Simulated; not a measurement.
# λ, α²F and ρ(T) of Re (P6_3/mmc), part 2 of 3

Wanted: the electron–phonon coupling λ, α²F(ω) and the phonon-limited resistivity of Re (P6_3/mmc), on meshes from cheap to dear.

DFT PBE, scalar-relativistic, plane waves, PAW; PAW set soft_1.

So far. Step 3 (Relaxation): The largest force is now zero by symmetry and the largest stress component 0.019 GPa. Step 4 (Tight relaxation): The largest force is now zero by symmetry and the largest stress component 0.0075 GPa, small enough for phonons. The relaxed cell has a = 2.773, c = 4.489 Å (conventional setting).

### Step 5. Coupling and resistivity: q 3×3×2, k 9×9×6, scattering 18×18×8

Phonons, couplings and the Boltzmann equation in one run.

input.yaml reads:

```yaml
crystal:
  lattice:
    - [2.7729740383, 0.0, 0.0]
    - [-1.3864870191, 2.4014659613, 0.0]
    - [0.0, 0.0, 4.4891235064]
  atoms:
    - { symbol: Re, position: [0.3333333333, 0.6666666667, 0.25] }
    - { symbol: Re, position: [0.6666666667, 0.3333333333, 0.75] }
kpoints:
  mp_grid: { grid: [9, 9, 6] }
hamiltonian:
  xc: pbe
  pseudopotentials: { kind: paw, paw: { folder: soft_1 } }
scf:
  occupations: { method: methfessel_paxton, width: 0.2 }
output:
  eigenvalues: true
phonons:
  method: dfpt
  qmesh: [3, 3, 2]
  temperatures: { t_max: 1000, t_step: 50 }
  qpath:
    path:
      - [[0.0, 0.0, 0.0], [0.5, 0.0, 0.0], [0.33333333, 0.33333333, 0.0], [0.0, 0.0, 0.0], [0.0, 0.0, 0.5], [0.5, 0.0, 0.5], [0.33333333, 0.33333333, 0.5], [0.0, 0.0, 0.5]]
      - [[0.5, 0.0, 0.5], [0.5, 0.0, 0.0]]
    npoints: 6
  electrical_resistivity:
    mesh: [18, 18, 8]
    temperatures: [20.0, 50.0, 80.0, 100.0, 150.0, 200.0, 273.0, 300.0, 400.0, 500.0, 600.0, 800.0]
  superconductivity: { mesh: [18, 18, 8] }
```

Run with:

```bash
dft run input.yaml --threads 16 --pin off --max-ram 92160MiB --backend cuda --events-out ev --progress --plain --runs-dir out --max-vram 78GiB
```

Numbers of over 12 decimals in the logs are rounded to 6 here.

Log:

```text
[...]
Crystal: 2 atoms, lattice volume = 29.894 Å³
Basis set: ecut = 420 eV, 579 PW (Γ), exchange–correlation on 40×40×64 points (8 copies of the dense FFT grid, shifted against one another)
Bands: 19, of which v1, the nominal top of the filled ones, is band 15 counted from 1 (14 counted from 0)
Symmetry: 24 space group operations
k-points: 48 of 486
[...]
SCF iter   1: F=—  HF=-21738.979173 eV  |F-HF|=—  |Δ(HF+E_count)|=         —  Δρ=6.08e-2  dr2=1.05e0  ethr=3.10e-3  ⟨swp⟩=4.2  Hψ=3560  notcnv=0
[...]
SCF iter   2: F=—  HF=-21738.718953 eV  |F-HF|=—  |Δ(HF+E_count)|=   2.60e-1  S|Δr|=    0.00e0  Δρ=3.58e-2  dr2=3.48e-1  ethr=3.10e-3  ⟨swp⟩=2.0  Hψ=1458  notcnv=0
[...]
SCF iter   8: F=-21738.598208 eV  HF=-21738.598208 eV  |F-HF|=3.64e-12  |Δ(HF+E_count)|=  6.18e-11  S|Δr|=    0.00e0  Δρ=1.32e-7  dr2=2.74e-12  ethr=1.00e-12  ⟨swp⟩=4.0  Hψ=4110  notcnv=0
SCF 1 converged in 8 iterations: F = -21738.598208 eV  dr2 = 2.74e-12
[...]
NSCF: frozen V_eff on 48 k-points, pencils in batches of 32, up to order 76
[...]
NSCF: frozen V_eff on 48 k-points
[...]
DFPT response loops at q = (0, 0, 0) (fractional): preconditioner auto → Kerker (q_TF=auto, 2.730 Å⁻¹) (partly filled bands, converged f_vac=0.000); β = 1.00, the filter's whole step (`scf.mixing.beta` (0.50) is not read by the response loops under this deck's `scf.mixing.preconditioner`; to damp them name `kerker` or `kerker_dos`, under which they read `scf.mixing.beta`, and type it under 1.00, their step now; both keys bind the ground state too); Anderson in place of MSR1; while a model of the screening serves, it and β = 1 on shorter waves in the place of filter and β
[...]
SCF iter   1: F=—  HF=-21738.979173 eV  |F-HF|=—  |Δ(HF+E_count)|=         —  Δρ=6.08e-2  dr2=1.05e0  ethr=3.10e-3  ⟨swp⟩=4.2  Hψ=3560  notcnv=0
[...]
SCF iter   5: F=—  HF=-21738.598045 eV  |F-HF|=—  |Δ(HF+E_count)|=   4.85e-6  S|Δr|=    0.00e0  Δρ=3.22e-5  dr2=2.21e-7  ethr=4.12e-8  ⟨swp⟩=2.0  Hψ=1269  notcnv=0
[...]
SCF 2 converged in 8 iterations: F = -21738.598208 eV  dr2 = 2.75e-12
[...]
SCF converged after 8 iterations
[...]
Hall coefficient in a weak field at 50 K (a third of the trace): 2.136e-10 m³/C (as a tensor it moves by 12.6 % between the two finest meshes); by each state's relaxation time: 2.224e-10 m³/C; by a constant relaxation time: 1.394e-10 m³/C
  mean free path at 80 K (of a tensor a third of its trace): 31.6 nm by what each carries, 25.6 by the Fermi surface alone
[...]
the resistivity times a path that all electrons share, by the Fermi surface of the deck's mesh alone (a third of the trace): 6.225e-16 Ω·m²
  not converged in the mesh (λ; λ_tr; the resistivity at 20 K by 52.61 %; the resistivity at 50 K by 28.17 %; the resistivity at 80 K by 25.17 %; the resistivity at 100 K by 24.80 %; the resistivity at 150 K by 24.82 %; the resistivity at 200 K by 24.62 %; the resistivity at 273 K by 24.23 %; the resistivity at 300 K by 24.05 %; the resistivity at 400 K by 22.94 %; the resistivity at 500 K by 21.77 %; the resistivity [...]
  vibrations of 18 cells: unjudged by the run; compare a larger repeat
  the changes of the potential over all sites missed a rigid shift's by 0.00 % (the site terms' by 0.00 %)
  at the force constants' own smearing the fine mesh and the k-points of their solves give squared frequencies that differ by 83.9 % of the larger at the most, at (0.3333, 0.3333, -0.5)
--- Superconductivity: potentials and phonons of a 3×3×2 supercell ---
           mesh         λ    ħω_log (meV)  μ* declared at (meV)
        18×18×8    0.7372          14.258               15.798
          9×9×4    0.8733          13.481               15.334
  λ by the species' shares of the modes' patterns: Re 0.7372
  with the Fermi level up to 25.4 meV (the hardest mode) off, states and modes as they are: density of states 0.7523 to 0.7711 /eV of one spin and cell, λ 0.7358 to 0.7440
  transition temperature on the deck's mesh (K), isotropic and anisotropic, restricted to the Fermi surface (FSR) and over the full bandwidth (FBW), and the last with the density of states resolved in a narrower window:
        μ*   McMillan   Allen–Dynes      iso. FSR      iso. FBW    aniso. FSR    aniso. FBW  narrow window
      0.08      7.503         7.816         7.520         7.532         7.941         7.951          7.954
      0.10      6.500         6.747         6.373         6.380         6.821         6.827          6.830
      0.12      5.549         5.742         5.316         5.321         5.789         5.793          5.795
      0.13      5.094         5.264         4.823         4.827         5.308         5.311          5.313
      0.14      4.655         4.804         4.355         4.359         4.850         4.853          4.854
      0.16      3.827         3.941         3.494         3.499         4.006         4.009          4.009
      0.20      2.395         2.457         2.086         2.092         2.609         2.614          2.612
  isotope coefficients −∂ln Tc/∂ln M under μ* = 0.13, the force constants as they are, of the isotropic transitions restricted to the Fermi surface and over the full bandwidth: Re 0.416 and 0.417
  gaps at the Fermi level over the full bandwidth under μ* = 0.1, 1.707 K: 0.344 to 1.508 meV
[...]
not converged in the mesh (λ, the transition temperature): between neighbouring meshes, the two finest first, λ moves by 18.46 % and the anisotropic transition temperature over the full bandwidth at μ* = 0.13 by 43.73 %; converged means that the two finest part by at most 2.00 % and 5.00 %
  vibrations of 18 cells: unjudged by the run; compare a larger repeat
[...]
```

Elapsed: 40 s, on 1 × NVIDIA GB200 with 16 threads of Arm Neoverse V2, shared host; peak memory 2.5 GiB.

In the SCF lines HF is the Harris–Foulkes energy and dr2 the Hartree energy of the density residual, in eV; the loop may stop once dr2 is under the threshold and the program's other checks hold. Hψ counts applications of the Hamiltonian.

Numbers from this step:

- zero-point energy: 0.05029 eV/cell
- share of imaginary modes in the plain interpolation between solved wavevectors: 0
- highest frequency, solved or plainly interpolated: 206.7 cm⁻¹
- Debye temperature (second moment): 260 K
- resistivity at 300 K: 14.57 μΩ cm, mean of the axes
- coupling constant λ: 0.7372
- density of states at the Fermi level: 0.7616 states/eV a spin and cell
- log mean phonon energy ħω_log: 14.26 meV
- transport coupling constant λ_tr: 0.6683, 0.6683, 0.7763 (xx, yy, zz)
- Drude plasma energy: 6.922, 6.922, 8.716 eV (xx, yy, zz)
- resistivity times mean free path: 7.069, 7.069, 4.538 × 10⁻¹⁶ Ω m² (xx, yy, zz)
- second-moment phonon energy ħω₂: 15.80 meV
- coupling λ by branch: 0.165, 0.164, 0.114, 0.126, 0.0854, 0.083 (branches by rank of frequency)

The Eliashberg function α²F has structure finer than the step of the table below, so its rows give means over 1 meV, whole bins alone (the curve runs from 0.099 to 25.3 meV). Peaks (meV: height): α²F 13.4: 0.682, 23.9: 0.523; α²F tr 13.4: 0.670, 23.9: 0.524.

The Eliashberg function α²F by phonon energy; means over each step:

```tsv
phonon energy (meV)	α²F	α²F tr
1	1.1e-5	0
2	2.3e-4	5.3e-5
3	0.00132	4.2e-4
4	0.00309	0.00130
5	0.00757	0.00425
6	0.0246	0.0163
7	0.0493	0.0344
8	0.0779	0.0567
9	0.110	0.0832
10	0.151	0.124
11	0.205	0.180
12	0.330	0.307
13	0.527	0.507
14	0.592	0.566
15	0.487	0.478
16	0.435	0.442
17	0.390	0.406
18	0.425	0.452
19	0.296	0.316
20	0.195	0.185
21	0.240	0.230
22	0.243	0.270
23	0.341	0.374
24	0.405	0.403
```

Resistivity, by row:

```tsv
T (K)	ρ_xx (μΩ cm)	ρ_yy	ρ_zz	ρ by Ziman's lowest order, mean	ρ by relaxation times, mean	within 2 % of the coarser mesh
20	0.022	0.022	0.01532	0.04285	0.02496	no
50	0.8538	0.8538	0.6285	1.024	0.8257	no
80	2.654	2.654	1.925	2.725	2.494	no
100	3.973	3.973	2.857	3.915	3.697	no
150	7.181	7.181	5.107	6.822	6.61	no
200	10.23	10.23	7.249	9.631	9.383	no
273	14.56	14.56	10.3	13.65	13.32	no
300	16.14	16.14	11.42	15.13	14.77	no
400	22	22	15.58	20.64	20.11	no
500	27.9	27.9	19.79	26.2	25.49	no
600	33.84	33.84	24.03	31.82	30.91	no
800	45.79	45.79	32.6	43.15	41.81	no
```

The run reports squared frequencies that differ by up to 84 % between the solve mesh and the fine mesh. By its own test the run is not converged in the mesh. λ = 0.737 and 14.6 μΩ cm at 300 K. The run's own test puts 24 % between its two finest meshes on the component of the resistivity at 300 K that moves most, so it is not converged. By the run's own test λ moves by 18 % between its two finest scattering meshes.

### Step 6. Coupling and resistivity: q 3×3×2, k 12×12×6, scattering 18×18×12

The next rung changes the k mesh of the density and its response; the scattering mesh, which samples the Fermi surface.

Changes to input.yaml since step 5:

```diff
@@ -9,3 +9,3 @@
 kpoints:
-  mp_grid: { grid: [9, 9, 6] }
+  mp_grid: { grid: [12, 12, 6] }
 hamiltonian:
@@ -27,4 +27,4 @@
   electrical_resistivity:
-    mesh: [18, 18, 8]
+    mesh: [18, 18, 12]
     temperatures: [20.0, 50.0, 80.0, 100.0, 150.0, 200.0, 273.0, 300.0, 400.0, 500.0, 600.0, 800.0]
-  superconductivity: { mesh: [18, 18, 8] }
+  superconductivity: { mesh: [18, 18, 12] }
```

Log:

```text
[...]
Crystal: 2 atoms, lattice volume = 29.894 Å³
Basis set: ecut = 420 eV, 579 PW (Γ), exchange–correlation on 40×40×64 points (8 copies of the dense FFT grid, shifted against one another)
Bands: 19, of which v1, the nominal top of the filled ones, is band 15 counted from 1 (14 counted from 0)
Symmetry: 24 space group operations
k-points: 76 of 864
[...]
0.12      5.273         5.448         5.046         5.045         5.461         5.459          5.462
      0.13      4.822         4.976         4.561         4.560         4.983         4.982          4.984
      0.14      4.388         4.522         4.101         4.101         4.529         4.529          4.530
      0.16      3.572         3.673         3.259         3.261         3.696         3.697          3.697
      0.20      2.179         2.232         1.898         1.903         2.332         2.337          2.334
[...]
vibrations of 18 cells: unjudged by the run; compare a larger repeat
[...]
[key lines of the parts left out:]
SCF converged after 8 iterations
```

Run time: 46 s. Hardware: 1 × NVIDIA GB200 with 16 threads; peak memory 3 GiB; 8.3 min of CPU time.

Numbers from this step:

- zero-point energy: 0.05026 eV/cell
- highest frequency, solved or plainly interpolated: 205 cm⁻¹
- resistivity at 300 K: 14.34 μΩ cm, mean of the axes
- coupling constant λ: 0.7182
- density of states at the Fermi level: 0.7551 states/eV a spin and cell
- log mean phonon energy ħω_log: 14.49 meV
- transport coupling constant λ_tr: 0.656, 0.656, 0.7509 (xx, yy, zz)
- Drude plasma energy: 6.968, 6.968, 8.498 eV (xx, yy, zz)
- resistivity times mean free path: 6.916, 6.916, 4.719 × 10⁻¹⁶ Ω m² (xx, yy, zz)
- second-moment phonon energy ħω₂: 15.92 meV
- coupling λ by branch: 0.158, 0.158, 0.114, 0.117, 0.0884, 0.0824 (branches by rank of frequency)

The run reports squared frequencies that differ by up to 76 % between the solve mesh and the fine mesh. By its own test the run is not converged in the mesh. λ = 0.718 and 14.3 μΩ cm at 300 K, against 0.737 and 14.6 in the run with q 3×3×2, k 9×9×6, scattering 18×18×8 (-2.6 % and -1.6 %). The run's own test puts 8 % between its two finest meshes on the component of the resistivity at 300 K that moves most, more than that change. By the run's own test λ moves by 9 % between its two finest scattering meshes.

### Step 7. Coupling and resistivity: q 6×6×3, k 18×18×9, scattering 24×24×12

The next rung changes the q mesh, which sets the reach of the force constants and couplings; the k mesh of the density and its response; the scattering mesh, which samples the Fermi surface.

input.yaml, the sections that differ from step 6:

```yaml
kpoints:
  mp_grid: { grid: [18, 18, 9] }
phonons:
  method: dfpt
  qmesh: [6, 6, 3]
  temperatures: { t_max: 1000, t_step: 50 }
  qpath:
    path:
      - [[0.0, 0.0, 0.0], [0.5, 0.0, 0.0], [0.33333333, 0.33333333, 0.0], [0.0, 0.0, 0.0], [0.0, 0.0, 0.5], [0.5, 0.0, 0.5], [0.33333333, 0.33333333, 0.5], [0.0, 0.0, 0.5]]
      - [[0.5, 0.0, 0.5], [0.5, 0.0, 0.0]]
    npoints: 6
  electrical_resistivity:
    mesh: [24, 24, 12]
    temperatures: [20.0, 50.0, 80.0, 100.0, 150.0, 200.0, 273.0, 300.0, 400.0, 500.0, 600.0, 800.0]
  superconductivity: { mesh: [24, 24, 12] }
# crystal, hamiltonian, scf, output: as in step 6
```

Log:

```text
[...]
Crystal: 2 atoms, lattice volume = 29.894 Å³
Basis set: ecut = 420 eV, 579 PW (Γ), exchange–correlation on 40×40×64 points (8 copies of the dense FFT grid, shifted against one another)
Bands: 19, of which v1, the nominal top of the filled ones, is band 15 counted from 1 (14 counted from 0)
Symmetry: 24 space group operations
k-points: 185 of 2916
[...]
0.12      5.247         5.421         5.014         5.008         5.540         5.522          5.527
      0.13      4.798         4.951         4.531         4.526         5.069         5.053          5.057
      0.14      4.366         4.500         4.073         4.070         4.622         4.608          4.611
      0.16      3.555         3.656         3.237         3.236         3.803         3.792          3.793
      0.20      2.169         2.222         1.884         1.888         2.458         2.454          2.453
[...]
vibrations of 108 cells: unjudged by the run; compare a larger repeat
[...]
[key lines of the parts left out:]
SCF converged after 8 iterations
```

Run time: 1.8 min. Hardware: 1 × NVIDIA GB200 with 16 threads; peak memory 6.5 GiB.

Numbers from this step:

| Quantity | Value |
| --- | --- |
| zero-point energy | 0.05062 eV/cell |
| highest frequency, solved or plainly interpolated | 201.6 cm⁻¹ |
| Debye temperature (second moment) | 261 K |
| resistivity at 300 K | 14.22 μΩ cm, mean of the axes |
| coupling constant λ | 0.7183 |
| density of states at the Fermi level | 0.7534 states/eV a spin and cell |
| log mean phonon energy ħω_log | 14.41 meV |
| transport coupling constant λ_tr | 0.65, 0.65, 0.7488 (xx, yy, zz) |
| Drude plasma energy | 6.901, 6.901, 8.592 eV (xx, yy, zz) |
| resistivity times mean free path | 7.067, 7.067, 4.626 × 10⁻¹⁶ Ω m² (xx, yy, zz) |
| second-moment phonon energy ħω₂ | 15.89 meV |
| coupling λ by branch | 0.16, 0.158, 0.114, 0.122, 0.0874, 0.0767 (branches by rank of frequency) |

Resistivity, by row:

```tsv
T (K)	ρ_xx (μΩ cm)	ρ_yy	ρ_zz	ρ by Ziman's lowest order, mean	ρ by relaxation times, mean	within 2 % of the coarser mesh
20	0.01863	0.01863	0.0128	0.03959	0.02064	no
50	0.8146	0.8146	0.5996	0.9898	0.7796	no
80	2.57	2.57	1.873	2.654	2.403	no
100	3.858	3.858	2.79	3.819	3.577	no
150	6.987	6.987	5.001	6.663	6.417	no
200	9.965	9.965	7.102	9.413	9.122	no
273	14.2	14.2	10.09	13.35	12.97	no
300	15.75	15.75	11.18	14.8	14.38	no
400	21.5	21.5	15.23	20.2	19.6	no
500	27.29	27.29	19.31	25.65	24.86	no
600	33.14	33.14	23.43	31.16	30.17	no
800	44.91	44.91	31.73	42.29	40.84	no
```

By its own test the run is not converged in the mesh. λ = 0.718 and 14.2 μΩ cm at 300 K, against 0.718 and 14.3 in the run with q 3×3×2, k 12×12×6, scattering 18×18×12 (+0.0 % and -0.8 %).

### Step 8. Coupling and resistivity: q 6×6×3, k 24×24×12, scattering 36×36×16

The next rung changes the k mesh of the density and its response; the scattering mesh, which samples the Fermi surface.

Changes to input.yaml since step 7:

```diff
@@ -9,3 +9,3 @@
 kpoints:
-  mp_grid: { grid: [18, 18, 9] }
+  mp_grid: { grid: [24, 24, 12] }
 hamiltonian:
@@ -27,4 +27,4 @@
   electrical_resistivity:
-    mesh: [24, 24, 12]
+    mesh: [36, 36, 16]
     temperatures: [20.0, 50.0, 80.0, 100.0, 150.0, 200.0, 273.0, 300.0, 400.0, 500.0, 600.0, 800.0]
-  superconductivity: { mesh: [24, 24, 12] }
+  superconductivity: { mesh: [36, 36, 16] }
```

Log:

```text
[...]
Crystal: 2 atoms, lattice volume = 29.894 Å³
Basis set: ecut = 420 eV, 579 PW (Γ), exchange–correlation on 40×40×64 points (8 copies of the dense FFT grid, shifted against one another)
Bands: 19, of which v1, the nominal top of the filled ones, is band 15 counted from 1 (14 counted from 0)
Symmetry: 24 space group operations
k-points: 427 of 6912
[...]
0.16      3.478         3.575         3.166         3.167         3.680         3.680          3.680
      0.20      2.105         2.156         1.828         1.833         2.344         2.347          2.345
[...]
not converged in the mesh (the transition temperature): between neighbouring meshes, the two finest first, λ moves by 2.00 % and 19.21 % and the anisotropic transition temperature over the full bandwidth at μ* = 0.13 by 5.21 % and 45.56 %; converged means that the two finest part by at most 2.00 % and 5.00 %
  vibrations of 108 cells: unjudged by the run; compare a larger repeat
[...]
[key lines of the parts left out:]
SCF converged after 8 iterations
```

Wall time 4.8 min (1 × NVIDIA GB200 with 16 threads); peak memory 19 GiB.

Numbers from this step:

| Quantity | Value |
| --- | --- |
| zero-point energy | 0.05040 eV/cell |
| highest frequency, solved or plainly interpolated | 198.4 cm⁻¹ |
| Debye temperature (second moment) | 260 K |
| resistivity at 300 K | 14.26 μΩ cm, mean of the axes |
| coupling constant λ | 0.7128 |
| density of states at the Fermi level | 0.7531 states/eV a spin and cell |
| log mean phonon energy ħω_log | 14.47 meV |
| transport coupling constant λ_tr | 0.6498, 0.6498, 0.7474 (xx, yy, zz) |
| Drude plasma energy | 6.89, 6.89, 8.6 eV (xx, yy, zz) |
| resistivity times mean free path | 7.094, 7.094, 4.583 × 10⁻¹⁶ Ω m² (xx, yy, zz) |
| second-moment phonon energy ħω₂ | 15.92 meV |
| coupling λ by branch | 0.158, 0.155, 0.114, 0.123, 0.0851, 0.0777 (branches by rank of frequency) |

[end of part 2 of 3]

[Logs are printed without paths, hosts, clocks, repeated set-up lines and the standing remarks that a program may print on its own settings, such as how far it seeks lower states.]

[Hosts, paths, dates, database ids (printed as entryN), source tags and the programs' standing remarks are cut or masked in the printed files.]
